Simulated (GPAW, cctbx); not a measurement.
## Bonding in SnPb2 as X-rays see it

Question: by how much does bonding change the X-ray structure factors of SnPb2, how firmly does DFT give the change, and what does a routine refinement make of it?

The cell comes from substitution in a known structure type and wasn't matched to any measured phase. All numbers below are calculated.

**1. Relax the structure**

The density hangs on the geometry, so cell and atoms are relaxed first, with the symmetry held. The cutoff is set higher than for the density because stress converges slowly with plane waves.

Settings: GPAW 26.7.0, PBE, 570 eV, 4×4×4 k-points, Fermi–Dirac width 0.1 eV, BFGS to 0.03 eV/Å.

```text
cell
1.0
     0.000000000    4.440500000    4.440500000
     4.440500000    0.000000000    4.440500000
     4.440500000    4.440500000    0.000000000
Pb Sn
4 2
Direct
0.125000000 0.625000000 0.125000000
0.125000000 0.125000000 0.625000000
0.625000000 0.125000000 0.125000000
0.125000000 0.125000000 0.125000000
0.750000000 0.750000000 0.750000000
0.500000000 0.500000000 0.500000000
```

```console
$ OMP_NUM_THREADS=1 mpirun -n 4 gpaw python run.py > gpaw.log
```

```text
BFGS:    0      -21.596135        1.013297
BFGS:    1      -21.638837        0.941969
BFGS:    2      -21.912311        0.281370
BFGS:    3      -21.943777        0.036322
BFGS:    4      -21.944531        0.002000
cell  6.5337 6.5337 6.5337  60.00 60.00 60.00
volume 197.229 A^3, largest force 0.000 eV/A, largest stress 0.01 GPa
```

The cell moved far, while the k-mesh and basis were chosen for the start, so the final shape may be somewhat biased.

After 4 steps the volume has changed by +12.6 % and the energy by -0.348 eV; the largest stress left is 0.01 GPa. It took 75 s on 4 cores of Arm Neoverse V2 (shared host), peak memory 1.2 GiB.

Relaxed structure: Fd-3m (no. 227, origin choice 1), a = 9.2401 Å, b = 9.2401 Å, c = 9.2401 Å, α = 90.00°, β = 90.00°, γ = 90.00°.

| atom | mult. | x | y | z |
| --- | --- | --- | --- | --- |
| Pb1 | 16 | 3/8 | 1/8 | 7/8 |
| Sn1 | 8 | 1/4 | 3/4 | 3/4 |

**2. Density and charge transfer**

X-rays see the whole electron density, so the PAW density is rebuilt with its core regions. Subtracting spherical free atoms from the same code cancels the cores and leaves the deformation density Δρ, the part due to bonding.

Settings: PBE, 450 eV, 5×5×5 k-points, Fermi–Dirac width 0.1 eV; primitive cell of 6 atoms.

```console
$ OMP_NUM_THREADS=1 mpirun -n 4 gpaw python run.py > gpaw.log
```

```text
|iter:   1|       0s |  -22.009133 | -0.06 |       |
|iter:   2|       0s |  -22.026122 | -1.70 | -1.73 |
|iter:   3|       1s |  -21.947974 | -2.16 | -1.77 |
...
|iter:   9|       7s |  -21.943671c| -6.21 | -4.58c|
|iter:  10|       8s |  -21.943670c| -6.46 | -5.04c|
|iter:  11|       9s |  -21.943670c| -7.47c| -5.27c|
```

```text
grid (64, 64, 64)  electrons 428.000  moved by bonding 0.550 e
deformation density beyond 0.5 A of the nuclei: max 0.016, min -0.024 e/A^3
atom        x       y       z   Voronoi charge  moment
Pb1    0.6250  0.1250  0.6250     -0.019       0.00
Pb2    0.6250  0.6250  0.1250     -0.019       0.00
Pb3    0.1250  0.6250  0.6250     -0.019       0.00
Pb4    0.6250  0.6250  0.6250     -0.019       0.00
Sn5    0.2500  0.2500  0.2500      0.038       0.00
Sn6    0.0000  0.0000  0.0000      0.038       0.00
mean inner potential of superposed free atoms 18.040 V
total magnetic moment 0.000 muB
```

Deformation density in a plane through the shortest contact of the Pb atom at the origin, in 0.01 e/Å³ (clipped at ±99); x from -1.6 to 4.9 Å, y from 2.4 down to -2.4 Å:

```text
  0   0   0   0   0  -1  -1   0   0  -1  -1   0   0   0   0   0
  0   0   0   1   1   0  -1  -2  -2  -1   0   1   1   0   0   0
  0   0   0   0   1   1   1   1   1   1   1   1   0   0   0   0
  0   0   0   0   0   1   1   1   1   1   1   0   0   0   0   0
  1   0  -1  -2  -1  -1   1   1   1   1  -1  -1  -2  -1   0   1
  1   0  -2  -1   .  -1  -1   1   1  -1  -1   .  -1  -2   0   1
  1   1   0   .   .  -1  -1   1   1  -1  -1   .   .   0   1   1
  1   1  -2  -1   .   0  -1   1   1  -1   0   .  -1  -2   1   1
  1   1   0  -2  -1  -2   0   1   1   0  -2  -1  -2   0   1   1
  1   1   1   1   0   0   0   0   0   0   0   0   1   1   1   1
  0   1   1   1   0   0   0   0   0   0   0   0   1   1   1   0
 -1  -2   0   1   0   1   0   0   0   0   1   0   1   0  -2  -1
  0   0  -2   0   0   0   0   0   0   0   0   0   0  -2   0   0
```

Atoms in or within 0.15 Å of the plane: Pb (0.0, 0.0), Pb (3.3, 0.0) Å. Dots mark points within about 0.45 Å of a nucleus; large values next to them are atomic features.

Pb gains most (-0.02 e) and Sn loses most (+0.04 e), as electronegativity suggests. Along the shortest contact from the Pb atom at the map's origin, Pb–Pb at 3.27 Å, Δρ is +0.01 e/Å³ at the midpoint: little piles up between the atoms, as is usual in a metallic crystal, which this run finds. Point values carry grid noise of about 0.01 e/Å³. The run needed 11 iterations, 15 s.

**3. From the density to structure factors**

The Fourier components of Δρ, added to those of the free atoms, give the static X-ray structure factors; the Mott–Bethe relation turns them into the Fourier components V of the potential that fast electrons feel.

```text
static structure factors of the conventional cell: F in electrons, V (Mott-Bethe) in volts
   h  k  l      d  |F| table  |F| free   |F| DFT   change   |V| free  |V| DFT  change %
   1  1  1  5.3348   360.207   359.510   359.769    0.259     2.257    2.214     -1.9
   0  2  2  3.2669   344.974   345.088   344.853   -0.235     3.405    3.419      0.4
   1  3  1  2.7860   804.611   804.345   803.661   -0.684     6.065    6.096      0.5
   2  2  2  2.6674  1128.978  1128.438  1127.792   -0.647     7.588    7.615      0.4
   0  4  0  2.3100   776.374   776.048   775.624   -0.423     4.215    4.228      0.3
   1  3  3  2.1198   316.776   316.694   316.594   -0.100     1.474    1.477      0.2
   2  4  2  1.8861   293.080   292.939   292.900   -0.039     2.213    2.214      0.0
   3  3  3  1.7783   707.317   707.120   707.575    0.455     4.257    4.249     -0.2
   1  5  1  1.7783   707.317   707.120   707.310    0.190     4.257    4.254     -0.1
   0  4  4  1.6334  1255.960  1255.616  1256.018    0.401     7.075    7.068     -0.1
   1  5  3  1.5619   290.887   290.935   290.915   -0.019     1.165    1.166      0.0
   2  4  4  1.5400     0.000     0.000     0.015    0.015     0.000    0.000        -
   0  6  2  1.4610   261.446   261.255   261.466    0.211     1.721    1.718     -0.2
   3  5  3  1.4091   643.889   643.630   643.914    0.283     3.406    3.402     -0.1
```

The largest X-ray change is -0.68 e on 131, 0.1 % of |F|. For electrons V goes as (Z − F)/g², so a change of F counts against Z − F, which is small at low angle and wherever the atoms' terms cancel: |V| of 111 moves by -1.9 % (2.26 to 2.21 V) against +0.1 % in |F|. The last three rows still change by up to 0.28 e; the table stops while the angles are still low. The tabulated Hartree–Fock atoms differ from the free DFT atoms by up to 0.70 e, so the choice of reference atom matters too.

**4. How cheap can the run be?**

Cutoff and k-mesh: one is changed at a time, to find what the result needs.

| run | ΔF 131 (e) | ΔF 222 (e) | ΔF 333 (e) | q(Pb) (e) | moved (e) | time |
| --- | --- | --- | --- | --- | --- | --- |
| 450 eV 5×5×5 | -0.684 | -0.647 | +0.455 | -0.019 | 0.550 | 15 s |
| 250 eV 5×5×5 | -0.715 | -0.705 | +0.552 | -0.019 | 0.878 | 9 s |
| 350 eV 5×5×5 | -0.698 | -0.665 | +0.459 | -0.018 | 0.591 | 14 s |
| 750 eV 5×5×5 | -0.679 | -0.647 | +0.455 | -0.020 | 0.570 | 36 s |
| 450 eV 2×2×2 | -0.769 | -0.488 | +0.444 | +0.024 | 0.563 | 8.4 s |
| 450 eV 3×3×3 | -0.665 | -0.701 | +0.460 | -0.031 | 0.559 | 9.9 s |

Within 0.01 e of the base on all three: 750 eV 5×5×5. The largest error, 0.159 e, comes with 450 eV 2×2×2. The moved charge is off by up to 60 % among these runs. Times are from shared hosts.

**5. Refining ordinary atoms against data with bonding**

Routine crystallography fits spherical atoms. To see the bias, intensities are simulated from tabulated atoms plus the DFT change ΔF, so that bonding alone can misfit (6224 reflections of the full sphere, merged to the counts below, to 0.5 Å, 1 % proportional noise plus counting noise, assumed isotropic U as listed, Δρ smeared by the mean U) and refined with cctbx over different ranges.

```csv
range,data,R1,GooF,U Pb1 (true 0.0054),U Sn1 (true 0.0066),largest shift (Å),"Δρ max, min (e/Å³)"
all data,191,0.0016,0.96,0.0054,0.0066,0.0000,"0.24, -0.21"
"low resolution, d > 0.84",48,0.0014,0.91,0.0054,0.0066,0.0000,"0.10, -0.10"
"high order, d < 0.75",126,0.0019,0.99,0.0054,0.0066,0.0000,"0.14, -0.26"
"occupancies free, d > 0.7",79,0.0014,0.96,0.0054,0.0066,0.0000,"0.17, -0.11"
```

With all data GooF is 0.96, so at this noise the bonding hardly shows; the top residual peak lies 2.17 Å from Sn and 2.21 Å from Pb. No U is off by more than 3 s.u. at low resolution. Symmetry fixes every coordinate, so the shifts are zero by construction. With Pb1 held at 1 and the scale free, the other occupancies refine to Sn1 1.000(0.001), within three s.u. of full.

**6. Answer**

Bonding moves 0.55 e in the primitive cell of SnPb2 and changes the structure factors of the conventional cell in the table above by at most 0.68 e (131, 0.1 %). The shortest bond, Pb–Pb, has Δρ = +0.01 e/Å³ at its midpoint, with no localised bond charge. Within 0.01 e of the base on all three: 750 eV 5×5×5. The largest error, 0.159 e, comes with 450 eV 2×2×2. The moved charge is off by up to 60 % among these runs. With all data GooF is 0.96, so at this noise the bonding hardly shows. Limits: static density, frozen cores, no spin–orbit coupling.

[Outputs are excerpts: Python notices, other lines and further rows are left out; steps that failed or that the build refused (PBEsol, TPSS) are not shown.]

[Logs are printed without paths, hosts, clocks, repeated set-up lines and the standing remarks that a program may print on its own settings, such as how far it seeks lower states.]
